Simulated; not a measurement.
# Amorphous Se: valence band and core levels, part 3 of 6

Aim: make a small model of amorphous Se and see how disorder spreads its core levels and valence spectrum.

DFT, PBEsol, plane-wave PAW, scalar-relativistic; PAW set soft_1.

So far. Step 3 (Dynamics at 1200 K): Beyond half the shortest lattice vector, 4.9 Å, g(r) counts periodic images.

## Step 4: Dynamics at 660 K

A short run with the thermostat set to 660 K, starting from rest and too brief to equilibrate, lets it settle further; the cutoff and mesh are cut down, since only a plausible structure is wanted.

Contents of input.yaml:

```yaml
crystal:
  lattice:
    - [9.7079283383, 0.0, 0.0]
    - [0.0, 9.7079283383, 0.0]
    - [0.0, 0.0, 9.7079283383]
  atoms:
    - { symbol: Se, position: [0.3146116396, 0.3517387019, 0.8441415127] }
    - { symbol: Se, position: [0.1922926498, 0.6902521183, 0.5778755628] }
    - { symbol: Se, position: [0.1213531352, 0.1986202036, 0.3572345699] }
    - { symbol: Se, position: [0.6605293658, 0.4149491666, 0.1846234688] }
    - { symbol: Se, position: [0.3486552117, 0.6386084948, 0.2742769557] }
    - { symbol: Se, position: [0.4795076915, 0.8959653624, 0.7488224957] }
    - { symbol: Se, position: [0.4881868771, 0.2227496588, 0.2058261917] }
    - { symbol: Se, position: [0.423482159, 0.9406662695, 0.4682067691] }
    - { symbol: Se, position: [0.888773338, 0.0384181952, 0.2067661798] }
    - { symbol: Se, position: [0.15542676, 0.9190156421, 0.5310990381] }
    - { symbol: Se, position: [0.8460496991, 0.6428279078, 0.3788541449] }
    - { symbol: Se, position: [0.744057563, 0.3933815602, 0.9578079601] }
    - { symbol: Se, position: [0.763451907, 0.5572053516, 0.6546025892] }
    - { symbol: Se, position: [0.3642250303, 0.643324035, 0.0516971105] }
    - { symbol: Se, position: [0.2661938031, 0.9652257832, 0.9090757164] }
    - { symbol: Se, position: [0.2844700582, 0.4013836848, 0.5893636099] }
    - { symbol: Se, position: [0.0097345359, 0.0450842972, 0.703704289] }
    - { symbol: Se, position: [0.0414065508, 0.5368498735, 0.4082340339] }
    - { symbol: Se, position: [0.5974324617, 1.0358140462, 0.3408072222] }
    - { symbol: Se, position: [0.0950987212, 0.4001564867, -0.1505717608] }
    - { symbol: Se, position: [0.6622299492, 0.1528510737, 0.9028322953] }
    - { symbol: Se, position: [1.2140442872, 0.1398031164, 0.1197737663] }
    - { symbol: Se, position: [0.6494106511, 0.7646156131, 0.0086846545] }
    - { symbol: Se, position: [0.8775008775, 0.8407423577, 0.7175960602] }
    - { symbol: Se, position: [0.942235455, 0.3199551565, 0.5014601786] }
    - { symbol: Se, position: [0.1561650585, 0.7516102866, -0.0847121015] }
    - { symbol: Se, position: [0.5358789828, 0.4596748547, 0.6918386313] }
    - { symbol: Se, position: [1.003746213, 0.2569843045, 0.0477246589] }
    - { symbol: Se, position: [0.5612792125, 0.1986211659, 0.6735210774] }
    - { symbol: Se, position: [0.8786368321, 0.8476109482, 0.0348742728] }
kpoints:
  mp_grid: { grid: [1, 1, 1] }
scf:
  occupations: { method: fermi_dirac, width: 0.1 }
  n_extra_bands: 21
hamiltonian:
  xc: pbesol
  pseudopotentials: { kind: paw, paw: { folder: soft_1 }, xc_functional: pbe }
output:
  forces: true
basis:
  ecutwfc: 320
md:
  timestep: 2.5
  n_steps: 396
  ensemble: nvt_langevin
  temperature: 660
  seed: 0
```

The run is started by

```bash
dft run input.yaml --threads 8 --pin off --max-ram 23552MiB --backend cpu --events-out ev --progress --plain --runs-dir out
```

Numbers of over 12 decimals in the logs are rounded to 6 here.

Output:

```text
[...]
Crystal: 30 atoms, lattice volume = 914.913 Å³
Basis set: ecut = 320 eV, 11837 PW (Γ), exchange–correlation on 120×120×120 points (8 copies of the dense FFT grid, shifted against one another)
Bands: 261, of which v1, the nominal top of the filled ones, is band 240 counted from 1 (239 counted from 0)
Symmetry: 1 space group operations
k-points: 1
[...]
SCF iter   1: F=—  HF=-162717.494441 eV  |F-HF|=—  |Δ(HF+E_count)|=         —  Δρ=2.28e-2  dr2=6.80e0  ethr=3.10e-3  ⟨swp⟩=5.0  Hψ=928  notcnv=0
[...]
SCF iter  11: F=-162716.117980 eV  HF=-162716.117980 eV  |F-HF|=2.68e-9  |Δ(HF+E_count)|=   1.54e-9  Δρ=5.81e-7  dr2=5.16e-9  ethr=6.25e-12  ⟨swp⟩=4.0  Hψ=935  notcnv=0
SCF 1 converged in 11 iterations: F = -162716.117980 eV  dr2 = 5.16e-9
[...]
md step     0: t =     0.00 fs  T =     0.0 K  F+E_penalty+E_count = -162716.11797990 eV  E_kin = 0.000000 eV  (11 SCF iters)
[...]
SCF iter   6: F=-162716.131743 eV  HF=-162716.131743 eV  |F-HF|=3.23e-9  |Δ(HF+E_count)|=   2.71e-9  Δρ=4.02e-7  dr2=3.92e-9  ethr=6.25e-12  ⟨swp⟩=4.0  Hψ=755  notcnv=0
SCF 2 converged in 6 iterations: F = -162716.131743 eV  dr2 = 3.92e-9
md step     1: t =     2.50 fs  T =    38.2 K  F+E_penalty+E_count = -162716.13174276 eV  E_kin = 0.148091 eV  (6 SCF iters)
[...]
SCF iter   7: F=-162716.163101 eV  HF=-162716.163101 eV  |F-HF|=3.03e-9  |Δ(HF+E_count)|=   3.49e-9  Δρ=4.34e-7  dr2=3.90e-9  ethr=6.25e-12  ⟨swp⟩=4.0  Hψ=750  notcnv=0
SCF 3 converged in 7 iterations: F = -162716.163101 eV  dr2 = 3.90e-9
md step     2: t =     5.00 fs  T =    78.2 K  F+E_penalty+E_count = -162716.16310147 eV  E_kin = 0.303210 eV  (7 SCF iters)
[... from here on, the SCF cycles and remarks between the steps are left out ...]
md step     3: t =     7.50 fs  T =   116.3 K  F+E_penalty+E_count = -162716.20694388 eV  E_kin = 0.451129 eV  (7 SCF iters)
md step     4: t =    10.00 fs  T =   141.8 K  F+E_penalty+E_count = -162716.26466151 eV  E_kin = 0.549770 eV  (7 SCF iters)
md step     5: t =    12.50 fs  T =   175.1 K  F+E_penalty+E_count = -162716.33433737 eV  E_kin = 0.678969 eV  (6 SCF iters)
md step     6: t =    15.00 fs  T =   229.3 K  F+E_penalty+E_count = -162716.41383662 eV  E_kin = 0.889323 eV  (6 SCF iters)
md step     7: t =    17.50 fs  T =   268.8 K  F+E_penalty+E_count = -162716.49747787 eV  E_kin = 1.042201 eV  (6 SCF iters)
md step     8: t =    20.00 fs  T =   270.8 K  F+E_penalty+E_count = -162716.57597106 eV  E_kin = 1.050060 eV  (5 SCF iters)
md step     9: t =    22.50 fs  T =   310.3 K  F+E_penalty+E_count = -162716.64820581 eV  E_kin = 1.203183 eV  (6 SCF iters)
md step    10: t =    25.00 fs  T =   367.2 K  F+E_penalty+E_count = -162716.71611947 eV  E_kin = 1.423858 eV  (7 SCF iters)
md step    11: t =    27.50 fs  T =   380.2 K  F+E_penalty+E_count = -162716.77377890 eV  E_kin = 1.474205 eV  (5 SCF iters)
md step    12: t =    30.00 fs  T =   401.3 K  F+E_penalty+E_count = -162716.82110911 eV  E_kin = 1.556055 eV  (5 SCF iters)
md step    13: t =    32.50 fs  T =   431.6 K  F+E_penalty+E_count = -162716.86341245 eV  E_kin = 1.673715 eV  (6 SCF iters)
md step    14: t =    35.00 fs  T =   445.7 K  F+E_penalty+E_count = -162716.90631462 eV  E_kin = 1.728192 eV  (6 SCF iters)
md step    15: t =    37.50 fs  T =   501.6 K  F+E_penalty+E_count = -162716.94776774 eV  E_kin = 1.944982 eV  (6 SCF iters)
md step    16: t =    40.00 fs  T =   500.6 K  F+E_penalty+E_count = -162716.98258969 eV  E_kin = 1.941041 eV  (6 SCF iters)
md step    17: t =    42.50 fs  T =   520.1 K  F+E_penalty+E_count = -162717.00428080 eV  E_kin = 2.016872 eV  (6 SCF iters)
md step    18: t =    45.00 fs  T =   449.8 K  F+E_penalty+E_count = -162717.01008553 eV  E_kin = 1.744301 eV  (5 SCF iters)
md step    19: t =    47.50 fs  T =   487.6 K  F+E_penalty+E_count = -162717.01409360 eV  E_kin = 1.890628 eV  (5 SCF iters)
md step    20: t =    50.00 fs  T =   499.2 K  F+E_penalty+E_count = -162717.02339275 eV  E_kin = 1.935859 eV  (7 SCF iters)
md step    21: t =    52.50 fs  T =   497.1 K  F+E_penalty+E_count = -162717.03875490 eV  E_kin = 1.927761 eV  (6 SCF iters)
md step    22: t =    55.00 fs  T =   506.5 K  F+E_penalty+E_count = -162717.06234735 eV  E_kin = 1.964151 eV  (5 SCF iters)
md step    23: t =    57.50 fs  T =   505.0 K  F+E_penalty+E_count = -162717.08802377 eV  E_kin = 1.958220 eV  (5 SCF iters)
md step    24: t =    60.00 fs  T =   505.5 K  F+E_penalty+E_count = -162717.11740443 eV  E_kin = 1.960300 eV  (6 SCF iters)
md step    25: t =    62.50 fs  T =   520.3 K  F+E_penalty+E_count = -162717.15774968 eV  E_kin = 2.017676 eV  (6 SCF iters)
md step    26: t =    65.00 fs  T =   543.7 K  F+E_penalty+E_count = -162717.20976752 eV  E_kin = 2.108389 eV  (5 SCF iters)
md step    27: t =    67.50 fs  T =   550.0 K  F+E_penalty+E_count = -162717.27093684 eV  E_kin = 2.132962 eV  (5 SCF iters)
md step    28: t =    70.00 fs  T =   564.6 K  F+E_penalty+E_count = -162717.33010944 eV  E_kin = 2.189299 eV  (5 SCF iters)
md step    29: t =    72.50 fs  T =   539.7 K  F+E_penalty+E_count = -162717.38123094 eV  E_kin = 2.092737 eV  (5 SCF iters)
md step    30: t =    75.00 fs  T =   525.3 K  F+E_penalty+E_count = -162717.42677489 eV  E_kin = 2.036998 eV  (7 SCF iters)
md step    31: t =    77.50 fs  T =   557.4 K  F+E_penalty+E_count = -162717.47245252 eV  E_kin = 2.161309 eV  (5 SCF iters)
md step    32: t =    80.00 fs  T =   569.6 K  F+E_penalty+E_count = -162717.52241478 eV  E_kin = 2.208840 eV  (5 SCF iters)
md step    33: t =    82.50 fs  T =   565.3 K  F+E_penalty+E_count = -162717.57572510 eV  E_kin = 2.192167 eV  (5 SCF iters)
md step    34: t =    85.00 fs  T =   550.7 K  F+E_penalty+E_count = -162717.62849718 eV  E_kin = 2.135420 eV  (5 SCF iters)
md step    35: t =    87.50 fs  T =   582.0 K  F+E_penalty+E_count = -162717.67372267 eV  E_kin = 2.256772 eV  (5 SCF iters)
md step    36: t =    90.00 fs  T =   616.0 K  F+E_penalty+E_count = -162717.70858304 eV  E_kin = 2.388550 eV  (5 SCF iters)
md step    37: t =    92.50 fs  T =   613.5 K  F+E_penalty+E_count = -162717.73849565 eV  E_kin = 2.379067 eV  (5 SCF iters)
md step    38: t =    95.00 fs  T =   588.5 K  F+E_penalty+E_count = -162717.77818376 eV  E_kin = 2.282228 eV  (6 SCF iters)
md step    39: t =    97.50 fs  T =   569.4 K  F+E_penalty+E_count = -162717.83003724 eV  E_kin = 2.207953 eV  (6 SCF iters)
[...]
md step    81: t =   202.50 fs  T =   696.1 K  F+E_penalty+E_count = -162717.84992023 eV  E_kin = 2.699162 eV  (6 SCF iters)
md step    82: t =   205.00 fs  T =   668.7 K  F+E_penalty+E_count = -162717.82139159 eV  E_kin = 2.593174 eV  (6 SCF iters)
md step    83: t =   207.50 fs  T =   606.5 K  F+E_penalty+E_count = -162717.79616728 eV  E_kin = 2.352064 eV  (5 SCF iters)
md step    84: t =   210.00 fs  T =   609.0 K  F+E_penalty+E_count = -162717.77908584 eV  E_kin = 2.361731 eV  (6 SCF iters)
md step    85: t =   212.50 fs  T =   557.0 K  F+E_penalty+E_count = -162717.76327176 eV  E_kin = 2.159985 eV  (6 SCF iters)
md step    86: t =   215.00 fs  T =   622.6 K  F+E_penalty+E_count = -162717.74387014 eV  E_kin = 2.414175 eV  (6 SCF iters)
md step    87: t =   217.50 fs  T =   617.9 K  F+E_penalty+E_count = -162717.72545270 eV  E_kin = 2.396028 eV  (6 SCF iters)
md step    88: t =   220.00 fs  T =   647.6 K  F+E_penalty+E_count = -162717.70663456 eV  E_kin = 2.511183 eV  (6 SCF iters)
md step    89: t =   222.50 fs  T =   617.7 K  F+E_penalty+E_count = -162717.69174917 eV  E_kin = 2.395247 eV  (6 SCF iters)
md step    90: t =   225.00 fs  T =   598.6 K  F+E_penalty+E_count = -162717.68527594 eV  E_kin = 2.321305 eV  (8 SCF iters)
md step    91: t =   227.50 fs  T =   628.6 K  F+E_penalty+E_count = -162717.68407484 eV  E_kin = 2.437640 eV  (7 SCF iters)
SCF iter   1: F=—  HF=-162717.686384 eV  |F-HF|=—  |Δ(HF+E_count)|=         —  Δρ=1.19e-4  dr2=1.62e-4  ethr=4.11e-7  ⟨swp⟩=5.0  Hψ=860  notcnv=0
[...]
SCF iter   6: F=-162717.686243 eV  HF=-162717.686243 eV  |F-HF|=1.51e-8  |Δ(HF+E_count)|=   1.23e-8  Δρ=9.08e-7  dr2=1.83e-8  ethr=6.25e-12  ⟨swp⟩=4.0  Hψ=934  notcnv=0
SCF 93 converged in 6 iterations: F = -162717.686243 eV  dr2 = 1.83e-8
md step    92: t =   230.00 fs  T =   658.1 K  F+E_penalty+E_count = -162717.68624275 eV  E_kin = 2.552031 eV  (6 SCF iters)
SCF iter   1: F=—  HF=-162717.694217 eV  |F-HF|=—  |Δ(HF+E_count)|=         —  Δρ=1.23e-4  dr2=1.70e-4  ethr=3.37e-7  ⟨swp⟩=3.0  Hψ=829  notcnv=0
[...]
SCF iter   4: F=—  HF=-162717.694085
```

Elapsed: 12 min, on 8 threads of AMD EPYC 7B13 (Zen 3), shared host; peak memory 1 GiB; 78 min of CPU time.

Rows from the run:

```tsv
time (fs)	T (K)	potential (meV/atom)
0.0	0	0.0
65.0	544	-36.4
132.5	702	-65.9
197.5	737	-60.1
265.0	683	-64.6
330.0	590	-85.6
395.0	670	-91.2
462.5	781	-105.6
527.5	745	-100.4
595.0	728	-100.7
660.0	818	-116.1
725.0	594	-93.8
792.5	574	-96.1
857.5	619	-89.8
925.0	607	-88.2
990.0	814	-109.2
```

Mean square displacement at the end: Se 1.1 Å².

Positions (Å) and forces (eV/Å) at 990.0 fs:

```xyz
30
Lattice="9.708 0.000 0.000 0.000 9.708 0.000 0.000 0.000 9.708" Properties=species:S:1:pos:R:3:forces:R:3 pbc="T T T"
Se    3.134    3.891    7.607   -0.003   -0.336   -0.723
Se    1.121    7.075    6.204    0.689    0.142    0.273
Se    1.128    2.683    3.880    1.934   -0.293   -0.091
Se    5.833    4.881    1.725   -0.032   -0.881    0.219
Se    3.454    7.549    2.790   -0.293   -0.114    0.205
Se    5.340    9.574    6.313    0.761   -0.116    0.113
Se    4.275    2.937    1.522    0.594   -0.277    0.174
Se    5.005    9.279    3.936    0.058   -0.156   -0.138
Se    9.063    0.292    1.757   -0.773   -0.138    0.568
Se    1.842    9.228    5.871   -0.489    0.096   -0.571
Se    8.386    6.940    4.867    0.146   -0.066   -0.938
Se    7.777    3.401    9.246    0.417    0.562    0.394
Se    8.189    5.675    6.820    1.357   -0.195    0.111
Se    4.554    6.656    1.011   -0.181    0.714   -0.442
Se    2.889    9.410    8.740   -0.108   -0.017    0.418
Se    2.095    4.355    5.424    0.045   -0.009    0.447
Se   -0.350    0.687    5.470   -0.018    0.089    0.448
Se   -1.081    5.253    2.881    0.263    0.496    0.218
Se    5.947   10.841    2.420   -0.343    0.766   -0.491
Se    1.773    4.207   -0.289   -0.559    0.413    0.508
Se    6.236    1.946    8.616   -0.454   -0.367   -0.301
Se   12.049    0.897    1.279    0.533   -0.790   -0.194
Se    8.016    6.508    0.515   -0.765    0.378    0.190
Se    7.936    9.333    7.083   -0.617   -0.181    0.010
Se    8.644    3.119    3.780   -1.352    0.110    0.592
Se    2.432    7.106   -1.176    0.483    0.325    0.191
Se    6.071    5.078    6.550   -1.956   -0.649   -0.097
Se   10.252    2.175    0.356   -0.095    0.129   -0.373
Se    5.835    2.624    6.238    0.017    0.384    0.011
Se    8.941    8.531    0.024    0.737   -0.019   -0.731
```

From the last frames. Pair distribution g(r), Se–Se against r; read off at these points:

```tsv
r (Å)	pair distribution g(r), Se–Se
0.04	0
0.26	0
0.41	0
0.64	0
0.86	0
1.09	0
1.24	0
1.46	0
1.69	0
1.91	0
2.06	0
2.29	1.75
2.36	2.22
2.51	1.58
2.66	0.875
2.89	0.194
3.11	0.668
3.34	1.19
3.49	0.599
3.71	1.31
3.79	1.47
3.94	1.50
4.09	0.872
4.31	1.19
4.54	0.786
4.76	0.725
4.91	1.11
5.14	0.971
5.36	0.947
5.59	0.734
5.66	1.45
5.74	1.41
5.96	1.11
```

Beyond half the shortest lattice vector, 4.9 Å, g(r) counts periodic images.

This step gave:

```yaml
free_energy: -162719.3946 eV
energy_at_zero_smearing: -162719.2837 eV
smearing_term_ts: 0.2219 eV
fermi_energy: 5.285 eV
gap_by_band_count: 0.3700 eV
```

(Part 3 of 6 ends here.)

[Logs are printed without paths, hosts, clocks, repeated set-up lines and the standing remarks that a program may print on its own settings, such as how far it seeks lower states.]

[Hosts, paths, dates, database ids (printed as entryN), source tags and the programs' standing remarks are cut or masked in the printed files.]

[Maps of the electrostatic potential energy from the program leave out the sawtooth potential of an applied field or a dipole correction, so their vacuum need not be flat; work functions include it.]
